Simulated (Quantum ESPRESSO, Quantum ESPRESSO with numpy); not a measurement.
# Strain and the band edges of SnCl2 (invented, CdI2 type), part 2 of 2

What does a small strain do to the gap and valleys of SnCl2 (invented, CdI2 type)? The cell was relaxed beforehand at this level; its volume lies 8.4 % over that of the starting entry.

Quantum ESPRESSO 7.5; DFT PBEsol, scalar-relativistic, plane waves, PseudoDojo norm-conserving pseudopotentials.

So far. Step 2 (Ground state): At this level the gap is 2.06 eV on the k-mesh of the self-consistent run, which can miss the band edges. Step 3 (Effective masses): The refined gap is 2.057 eV, within a few meV of the value on the ground-state mesh.

### 9. Strained cell: along x, +1 %

File bands.in:

```
&CONTROL
  verbosity = 'high'
  calculation   = 'bands'
  prefix        = 'x'
  outdir        = './tmp'
  pseudo_dir    = './pseudo'
/
&SYSTEM
  nbnd = 20
  ibrav       = 0
  nat         = 3
  ntyp        = 2
  ecutwfc     = 72.0
  occupations = 'fixed'
/
&ELECTRONS
  diago_full_acc = .true.
  diago_thr_init = 1.0d-9
  conv_thr         = 1.0d-10
  mixing_beta      = 0.7
  electron_maxstep = 100
/
ATOMIC_SPECIES
 Sn    118.7100  Sn.upf
 Cl     35.4500  Cl.upf
CELL_PARAMETERS angstrom
     4.213941531    0.000000000    0.000000000
    -2.106970766    3.613247937    0.000000000
     0.000000000    0.000000000    6.154835671
ATOMIC_POSITIONS crystal
 Sn     0.000000000   0.000000000   0.000000000
 Cl     0.334266919   0.668533839   0.242991600
 Cl     0.665733081   0.331466161   0.757008400
K_POINTS crystal
 2
   0.000000000  0.000000000  0.500000000 1
   0.333333333  0.333333333  0.500000000 1
```

Started as:

```
$ OMP_NUM_THREADS=1 mpirun -n 4 pw.x -nk 4 -in bands.in > bands.out
```

Output:

```text
[banner, memory and clock lines left out]
Program PWSCF v.7.5

     Atomic positions and unit cell read from directory:
     ./tmp/x.save/

     Message from routine setup:
     using ibrav=0 with symmetry is DISCOURAGED, use correct ibrav instead

     Message from routine divide_et_impera:
     suboptimal parallelization: some nodes have no k-points

     G-vector sticks info

     bravais-lattice index     =            0
     lattice parameter (alat)  =       7.9632  a.u.
     unit-cell volume          =     632.4109 (a.u.)^3
     number of atoms/cell      =            3
[...]
Computing kpt #:     1  of     1 on this pool

     ethr =  1.00E-09,  avg # of iterations = 64.5

     End of band structure calculation

          k = 0.0000 0.0000 0.3423 (  6532 PWs)   bands (ev):

   -17.4909 -17.4768 -17.4761 -17.4666 -17.4662 -11.4754 -11.1080  -2.6692
     0.7234   0.7407   0.7790   0.9198   0.9398   2.5998   5.1682   6.9773
     7.0156  11.4785  11.5584  11.6288

          k = 0.3333 0.5831 0.3423 (  6524 PWs)   bands (ev):

   -17.4912 -17.4910 -17.4791 -17.4606 -17.4587 -10.9962 -10.9950  -3.3576
    -0.7385  -0.7300  -0.2469   1.2129   1.2235   3.1280   7.1661   7.2038
     7.6367  11.4410  11.4925  11.6863

     XML data file, pseudopotentials, collected wavefunctions
```

The job ended after 3.1 s (4 MPI ranks of Arm Neoverse V1, shared host; peak memory 0.17 GiB; 12 s of CPU time).

From the highest filled level of the list; bands 1 to 14 are filled. Levels at the listed points:

```csv
k1,k2,k3,band 12 (eV),band 13 (eV),band 14 (eV),band 15 (eV),band 16 (eV),band 17 (eV)
0,0,0.5,-2.208,-2.188,-0.5282,2.04,3.849,3.888
0.3333,0.3333,0.5,-1.915,-1.905,0,4.038,4.076,4.509
```

### 10. Ground state of the strained cell: along x, -1 %

The same strain reversed: the difference of the two runs gives the linear term.

The cell differs from the one that the last finished run ended in (a 4.214 → 4.130 Å, b 4.183 → 4.162 Å, γ 120.2 → 119.8°).

File relax.in:

```
&CONTROL
  calculation   = 'relax'
  prefix        = 'x'
  outdir        = './tmp'
  pseudo_dir    = './pseudo'
  tprnfor       = .true.
  tstress       = .true.
  forc_conv_thr = 1.5d-04
  etot_conv_thr = 1.0d-06
  nstep         = 40
/
&SYSTEM
  ibrav       = 0
  nat         = 3
  ntyp        = 2
  ecutwfc     = 72.0
  occupations = 'fixed'
  nbnd        = 16
/
&ELECTRONS
  conv_thr         = 1.0d-10
  mixing_beta      = 0.7
  electron_maxstep = 100
/
&IONS
/
ATOMIC_SPECIES
 Sn    118.7100  Sn.upf
 Cl     35.4500  Cl.upf
CELL_PARAMETERS angstrom
     4.130497145    0.000000000    0.000000000
    -2.065248572    3.613247937    0.000000000
     0.000000000    0.000000000    6.154835671
ATOMIC_POSITIONS crystal
 Sn     0.000000000   0.000000000   0.000000000
 Cl     0.333333333   0.666666667   0.245256746
 Cl     0.666666667   0.333333333   0.754743254
K_POINTS automatic
 6 6 4 0 0 0
```

Started as:

```
$ OMP_NUM_THREADS=1 mpirun -n 4 pw.x -nk 4 -in relax.in > relax.out
```

Output:

```text
[banner, memory and clock lines left out]
Program PWSCF v.7.5

     Message from routine setup:
     using ibrav=0 with symmetry is DISCOURAGED, use correct ibrav instead

     G-vector sticks info

     bravais-lattice index     =            0
     lattice parameter (alat)  =       7.8055  a.u.
     unit-cell volume          =     619.8879 (a.u.)^3
     number of atoms/cell      =            3
     number of atomic types    =            2
     number of electrons       =        28.00
[...]
bfgs converged in   9 scf cycles and   8 bfgs steps
     (criteria: energy <  1.0E-06 Ry, force <  1.5E-04 Ry/Bohr)

     End of BFGS Geometry Optimization

     Final energy             =    -222.9011209490 Ry

     File ./tmp/x.bfgs deleted, as requested
Begin final coordinates

ATOMIC_POSITIONS (crystal)
[...]
Cl               0.3323558014        0.6647116038        0.2475075514
Cl               0.6676441986        0.3352883962        0.7524924486
End final coordinates

     XML data file, charge density, pseudopotentials, collected wavefunctions
[key lines of the parts left out:]
!    total energy              =    -222.90112095 Ry
convergence has been achieved in   5 iterations
```

It took 2.7 min on 4 MPI ranks; peak memory 0.17 GiB; 11 min of CPU time.

Step by step:

```csv
step,energy less that of the first step (eV),largest force (eV/Å)
1,0.0000,0.0613
2,-0.0001,0.0563
3,-0.0003,0.0506
4,-0.0005,0.0423
5,-0.0007,0.0300
6,-0.0009,0.0121
7,-0.0009,0.0050
8,-0.0009,0.0047
9,-0.0009,0.0043
```

The atoms that moved most (Å):

```
atom     dx      dy      dz  length
 Cl2  0.000  -0.007   0.014   0.016
 Cl3  0.000   0.007  -0.014   0.016
```

Final coordinates:

```
Sn Cl
1.0
     4.13050    0.00000    0.00000
    -2.06525    3.61325    0.00000
     0.00000    0.00000    6.15484
Sn Cl
1 2
Direct
  0.00000 0.00000 0.00000
  0.33236 0.66471 0.24751
  0.66764 0.33529 0.75249
```

The relaxation ends 0.3 meV an atom lower, with a largest force of 0.0043 eV/Å.

### 11. Strained cell: along x, -1 %

Edit bands.in of step 9 so:

```diff
@@ -26,4 +26,4 @@
 CELL_PARAMETERS angstrom
-     4.213941531    0.000000000    0.000000000
-    -2.106970766    3.613247937    0.000000000
+     4.130497145    0.000000000    0.000000000
+    -2.065248572    3.613247937    0.000000000
      0.000000000    0.000000000    6.154835671
@@ -31,4 +31,4 @@
  Sn     0.000000000   0.000000000   0.000000000
- Cl     0.334266919   0.668533839   0.242991600
- Cl     0.665733081   0.331466161   0.757008400
+ Cl     0.332355801   0.664711604   0.247507551
+ Cl     0.667644199   0.335288396   0.752492449
 K_POINTS crystal
```

Started as:

```
$ OMP_NUM_THREADS=1 mpirun -n 4 pw.x -nk 4 -in bands.in > bands.out
```

Output:

```text
[banner, memory and clock lines left out]
Program PWSCF v.7.5

     Atomic positions and unit cell read from directory:
     ./tmp/x.save/

     Message from routine setup:
     using ibrav=0 with symmetry is DISCOURAGED, use correct ibrav instead

     Message from routine divide_et_impera:
     suboptimal parallelization: some nodes have no k-points

     G-vector sticks info

     bravais-lattice index     =            0
     lattice parameter (alat)  =       7.8055  a.u.
     unit-cell volume          =     619.8879 (a.u.)^3
     number of atoms/cell      =            3
[...]
Computing kpt #:     1  of     1 on this pool

     ethr =  1.00E-09,  avg # of iterations = 55.0

     End of band structure calculation

          k = 0.0000 0.0000 0.3355 (  6432 PWs)   bands (ev):

   -17.2852 -17.2740 -17.2722 -17.2678 -17.2660 -11.3148 -10.9691  -2.5527
     0.8238   0.9468   0.9766   1.1360   1.1588   2.8855   5.4038   7.2352
     7.2750  11.6669  11.7931  11.7948

          k = 0.3333 0.5716 0.3355 (  6402 PWs)   bands (ev):

   -17.2885 -17.2884 -17.2723 -17.2611 -17.2589 -10.8266 -10.8257  -3.1613
    -0.5919  -0.5834  -0.1213   1.3703   1.3796   3.3291   7.2670   7.3091
     7.9101  11.7081  11.7650  11.8370

     XML data file, pseudopotentials, collected wavefunctions
```

Elapsed: 2.8 s, on 4 MPI ranks; peak memory 0.17 GiB.

From the highest filled level of the list; bands 1 to 14 are filled. Levels at the listed points:

```csv
k1,k2,k3,band 12 (eV),band 13 (eV),band 14 (eV),band 15 (eV),band 16 (eV),band 17 (eV)
0,0,0.5,-2.193,-2.17,-0.4436,2.075,3.906,3.946
0.3333,0.3333,0.5,-1.959,-1.949,0,3.938,3.98,4.581
```

### 12. Ground state of the strained cell: along z, +1 %

A stretch along z gives the potentials and stresses for that axis.

The cell differs from the one that the last finished run ended in (a 4.130 → 4.172 Å, b 4.162 → 4.172 Å, c 6.155 → 6.216 Å, γ 119.8 → 120.0°).

Edit relax.in of step 10 so:

```diff
@@ -30,5 +30,5 @@
 CELL_PARAMETERS angstrom
-     4.130497145    0.000000000    0.000000000
-    -2.065248572    3.613247937    0.000000000
-     0.000000000    0.000000000    6.154835671
+     4.172219338    0.000000000    0.000000000
+    -2.086109669    3.613247937    0.000000000
+     0.000000000    0.000000000    6.216384028
 ATOMIC_POSITIONS crystal
```

Started as:

```
$ OMP_NUM_THREADS=1 mpirun -n 4 pw.x -nk 4 -in relax.in > relax.out
```

Output:

```text
[banner, memory and clock lines left out]
Program PWSCF v.7.5

     Message from routine setup:
     using ibrav=0 with symmetry is DISCOURAGED, use correct ibrav instead

     G-vector sticks info

     bravais-lattice index     =            0
     lattice parameter (alat)  =       7.8844  a.u.
     unit-cell volume          =     632.4109 (a.u.)^3
     number of atoms/cell      =            3
     number of atomic types    =            2
     number of electrons       =        28.00
[...]
bfgs converged in   8 scf cycles and   7 bfgs steps
     (criteria: energy <  1.0E-06 Ry, force <  1.5E-04 Ry/Bohr)

     End of BFGS Geometry Optimization

     Final energy             =    -222.9013233857 Ry

     File ./tmp/x.bfgs deleted, as requested
Begin final coordinates

ATOMIC_POSITIONS (crystal)
[...]
Cl               0.3333333330        0.6666666670        0.2429555568
Cl               0.6666666670        0.3333333330        0.7570444432
End final coordinates

     XML data file, charge density, pseudopotentials, collected wavefunctions
[key lines of the parts left out:]
!    total energy              =    -222.90132339 Ry
convergence has been achieved in   2 iterations
```

The job ended after 76 s (4 MPI ranks; peak memory 0.17 GiB; 5.1 min of CPU time).

The relaxation ends 0.3 meV an atom lower, with a largest force of 2.2e-5 eV/Å.

### 13. Strained cell: along z, +1 %

Edit bands.in of step 11 so:

```diff
@@ -26,9 +26,9 @@
 CELL_PARAMETERS angstrom
-     4.130497145    0.000000000    0.000000000
-    -2.065248572    3.613247937    0.000000000
-     0.000000000    0.000000000    6.154835671
+     4.172219338    0.000000000    0.000000000
+    -2.086109669    3.613247937    0.000000000
+     0.000000000    0.000000000    6.216384028
 ATOMIC_POSITIONS crystal
  Sn     0.000000000   0.000000000   0.000000000
- Cl     0.332355801   0.664711604   0.247507551
- Cl     0.667644199   0.335288396   0.752492449
+ Cl     0.333333333   0.666666667   0.242955557
+ Cl     0.666666667   0.333333333   0.757044443
 K_POINTS crystal
```

Started as:

```
$ OMP_NUM_THREADS=1 mpirun -n 4 pw.x -nk 4 -in bands.in > bands.out
```

Output:

```text
[banner, memory and clock lines left out]
Program PWSCF v.7.5

     Atomic positions and unit cell read from directory:
     ./tmp/x.save/

     Message from routine setup:
     using ibrav=0 with symmetry is DISCOURAGED, use correct ibrav instead

     Message from routine divide_et_impera:
     suboptimal parallelization: some nodes have no k-points

     G-vector sticks info

     bravais-lattice index     =            0
     lattice parameter (alat)  =       7.8844  a.u.
     unit-cell volume          =     632.4109 (a.u.)^3
     number of atoms/cell      =            3
[...]
Computing kpt #:     1  of     1 on this pool

     ethr =  1.00E-09,  avg # of iterations = 43.5

     End of band structure calculation

          k = 0.0000 0.0000 0.3356 (  6524 PWs)   bands (ev):

   -17.4857 -17.4723 -17.4723 -17.4650 -17.4650 -11.4951 -11.1277  -2.7128
     0.7034   0.7664   0.7664   0.9388   0.9388   2.6228   5.1928   7.0325
     7.0325  11.4171  11.5581  11.6591

          k = 0.3333 0.5774 0.3356 (  6522 PWs)   bands (ev):

   -17.4875 -17.4875 -17.4736 -17.4578 -17.4578 -11.0065 -11.0065  -3.3577
    -0.7428  -0.7428  -0.2681   1.1825   1.1825   3.1200   7.1468   7.1468
     7.6825  11.4854  11.4854  11.6525

     XML data file, pseudopotentials, collected wavefunctions
```

The job ended after 2.4 s (4 MPI ranks; peak memory 0.17 GiB; 9.2 s of CPU time).

From the highest filled level of the list; bands 1 to 14 are filled. Levels at the listed points:

```csv
k1,k2,k3,band 12 (eV),band 13 (eV),band 14 (eV),band 15 (eV),band 16 (eV),band 17 (eV)
0,0,0.5,-2.181,-2.181,-0.4972,2.073,3.913,3.913
0.3333,0.3333,0.5,-1.938,-1.938,0,4.027,4.027,4.562
```

### 14. Ground state of the strained cell: along z, -1 %

The same strain reversed: the difference of the two runs gives the linear term.

The cell differs from the one that the last finished run ended in (c 6.216 → 6.093 Å).

Edit relax.in of step 12 so:

```diff
@@ -32,3 +32,3 @@
     -2.086109669    3.613247937    0.000000000
-     0.000000000    0.000000000    6.216384028
+     0.000000000    0.000000000    6.093287314
 ATOMIC_POSITIONS crystal
```

Started as:

```
$ OMP_NUM_THREADS=1 mpirun -n 4 pw.x -nk 4 -in relax.in > relax.out
```

Output:

```text
[banner, memory and clock lines left out]
Program PWSCF v.7.5

     Message from routine setup:
     using ibrav=0 with symmetry is DISCOURAGED, use correct ibrav instead

     G-vector sticks info

     bravais-lattice index     =            0
     lattice parameter (alat)  =       7.8844  a.u.
     unit-cell volume          =     619.8879 (a.u.)^3
     number of atoms/cell      =            3
     number of atomic types    =            2
     number of electrons       =        28.00
[...]
bfgs converged in   8 scf cycles and   7 bfgs steps
     (criteria: energy <  1.0E-06 Ry, force <  1.5E-04 Ry/Bohr)

     End of BFGS Geometry Optimization

     Final energy             =    -222.9012857762 Ry

     File ./tmp/x.bfgs deleted, as requested
Begin final coordinates

ATOMIC_POSITIONS (crystal)
[...]
Cl               0.3333333330        0.6666666670        0.2475689804
Cl               0.6666666670        0.3333333330        0.7524310196
End final coordinates

     XML data file, charge density, pseudopotentials, collected wavefunctions
[key lines of the parts left out:]
!    total energy              =    -222.90128578 Ry
convergence has been achieved in   2 iterations
```

Run time: 76 s. Hardware: 4 MPI ranks; peak memory 0.17 GiB.

The relaxation ends 0.3 meV an atom lower, with a largest force of 1.8e-5 eV/Å.

### 15. Strained cell: along z, -1 %

Edit bands.in of step 13 so:

```diff
@@ -28,7 +28,7 @@
     -2.086109669    3.613247937    0.000000000
-     0.000000000    0.000000000    6.216384028
+     0.000000000    0.000000000    6.093287314
 ATOMIC_POSITIONS crystal
  Sn     0.000000000   0.000000000   0.000000000
- Cl     0.333333333   0.666666667   0.242955557
- Cl     0.666666667   0.333333333   0.757044443
+ Cl     0.333333333   0.666666667   0.247568980
+ Cl     0.666666667   0.333333333   0.752431020
 K_POINTS crystal
```

Started as:

```
$ OMP_NUM_THREADS=1 mpirun -n 4 pw.x -nk 4 -in bands.in > bands.out
```

Output:

```text
[banner, memory and clock lines left out]
Program PWSCF v.7.5

     Atomic positions and unit cell read from directory:
     ./tmp/x.save/

     Message from routine setup:
     using ibrav=0 with symmetry is DISCOURAGED, use correct ibrav instead

     Message from routine divide_et_impera:
     suboptimal parallelization: some nodes have no k-points

     G-vector sticks info

     bravais-lattice index     =            0
     lattice parameter (alat)  =       7.8844  a.u.
     unit-cell volume          =     619.8879 (a.u.)^3
     number of atoms/cell      =            3
[...]
Computing kpt #:     1  of     1 on this pool

     ethr =  1.00E-09,  avg # of iterations = 43.0

     End of band structure calculation

          k = 0.0000 0.0000 0.3424 (  6392 PWs)   bands (ev):

   -17.2888 -17.2753 -17.2753 -17.2677 -17.2677 -11.2953 -10.9503  -2.5072
     0.8554   0.9477   0.9477   1.1375   1.1375   2.8627   5.3792   7.2154
     7.2154  11.7404  11.8127  11.8127

          k = 0.3333 0.5774 0.3424 (  6378 PWs)   bands (ev):

   -17.2906 -17.2906 -17.2766 -17.2605 -17.2605 -10.8162 -10.8162  -3.1616
    -0.5806  -0.5806  -0.1023   1.4109   1.4109   3.3395   7.3310   7.3310
     7.8649  11.7169  11.7169  11.8701

     XML data file, pseudopotentials, collected wavefunctions
```

It took 2.3 s on 4 MPI ranks; peak memory 0.17 GiB.

From the highest filled level of the list; bands 1 to 14 are filled. Levels at the listed points:

| k1 | k2 | k3 | band 12 (eV) | band 13 (eV) | band 14 (eV) | band 15 (eV) | band 16 (eV) | band 17 (eV) |
| --- | --- | --- | --- | --- | --- | --- | --- | --- |
| 0 | 0 | 0.5 | -2.202 | -2.202 | -0.4768 | 2.04 | 3.876 | 3.876 |
| 0.3333 | 0.3333 | 0.5 | -1.929 | -1.929 | 0 | 3.991 | 3.991 | 4.525 |

### 16. Deformation potentials

Levels of different cells share no zero. Differences between bands need none; single edges are taken against the potential at the nuclei and a deep semicore band.

This step: DFT PBEsol, scalar-relativistic, plane waves, PseudoDojo norm-conserving pseudopotentials (Quantum ESPRESSO with numpy post-processing).

This step gave:

- modulus for uniform scaling (Voigt): 10.6 GPa
- conduction volume potential: -0.895 eV, from the deepest semicore band
- valence volume potential: -0.371 eV, from the deepest semicore band
- longitudinal constants: 30, 30, 4.6 GPa, along x, y and z of the run's Cartesian frame, ions relaxed
- effective acoustic potentials: 1.24, 0.8 eV, electrons and holes, as the scattering model takes them: the volume part, with a shear part where a uniaxial potential or b and d were obtained; below cubic symmetry the r.m.s. over the strain directions that were run, each counted once
- bulk modulus: 4.4 GPa
- volume deformation potential of the gap: -0.524 eV, dE_gap/dlnV
- pressure coefficient of the gap: -313.7 meV/GPa

Central differences at +-0.01; hydro per unit volume strain; mean over a degenerate set; potential at the nuclei: smooth potential under a Gaussian of 0.2 Å, mean over atoms; neither reference gives absolute potentials. Deformation, by row:

```
strain        band  point  kx (Å⁻¹)  ky (Å⁻¹)  kz (Å⁻¹)  dE/d(strain), from the electrostatic potential at the nuclei (eV)  the same from the deepest semicore band (eV)  lowest branch less the mean (eV)  highest branch less the mean (eV)
 hydro  conduction      A         0         0     -0.51                                                              -1.75                                        -0.895                                 -                                  -
 hydro     valence      H    -1.004         0     -0.51                                                             -1.226                                        -0.371                                 -                                  -
    xx  conduction      A         0         0     -0.51                                                             -2.814                                        -1.669                                 -                                  -
    xx     valence      H    -1.004         0     -0.51                                                             -1.085                                         0.061                                 -                                  -
    zz  conduction      A         0         0     -0.51                                                              0.362                                         0.527                                 -                                  -
    zz     valence      H    -1.004         0     -0.51                                                             -1.292                                        -1.127                                 -                                  -
```

One per cent more volume, by uniform scaling, moves the gap of 2.06 eV by -5 meV.

### 17. Results

| Property | Result |
| --- | --- |
| modulus for uniform scaling (Voigt) | 10.6 GPa |
| conduction volume potential | -0.895 eV, from the deepest semicore band |
| valence volume potential | -0.371 eV, from the deepest semicore band |
| longitudinal constants | 30, 30, 4.6 GPa, along x, y and z of the run's Cartesian frame, ions relaxed |
| effective acoustic potentials | 1.24, 0.8 eV, electrons and holes, as the scattering model takes them: the volume part, with a shear part where a uniaxial potential or b and d were obtained; below cubic symmetry the r.m.s. over the strain directions that were run, each counted once |
| bulk modulus | 4.4 GPa |
| volume deformation potential of the gap | -0.524 eV, dE_gap/dlnV |
| pressure coefficient of the gap | -313.7 meV/GPa |

What this shows: The gap changes by -0.52 eV per unit of uniform volume strain, and by -314 meV per GPa of hydrostatic pressure. Uniform shrinking of the cell opens the gap. Pressure strains the axes unevenly, the soft one most, so the pressure coefficient follows from the strain along each axis and is not the volume potential over the bulk modulus. Differences between bands need no reference. Shifts of a single edge depend on the reference, and neither one used here is absolute. Spin–orbit coupling is left out, which can shift and split bands of the heavier elements. The structure was built on a prototype and is not known to exist; its stability against other structures was not tested. If the crystal is layered, the relaxed spacing and all that follows from it lack the dispersion forces that bind the layers. Below cubic symmetry pressure strains the axes unequally, so the pressure coefficient is built from the potentials along the axes and differs from −a/B.

[Launcher and loader lines and one remark on files are left out of these logs.]

[Logs are printed without paths, hosts, clocks, repeated set-up lines and the standing remarks that a program may print on its own settings, such as how far it seeks lower states.]

[Hosts, paths, dates, database ids (printed as entryN), source tags and the programs' standing remarks are cut or masked in the printed files.]
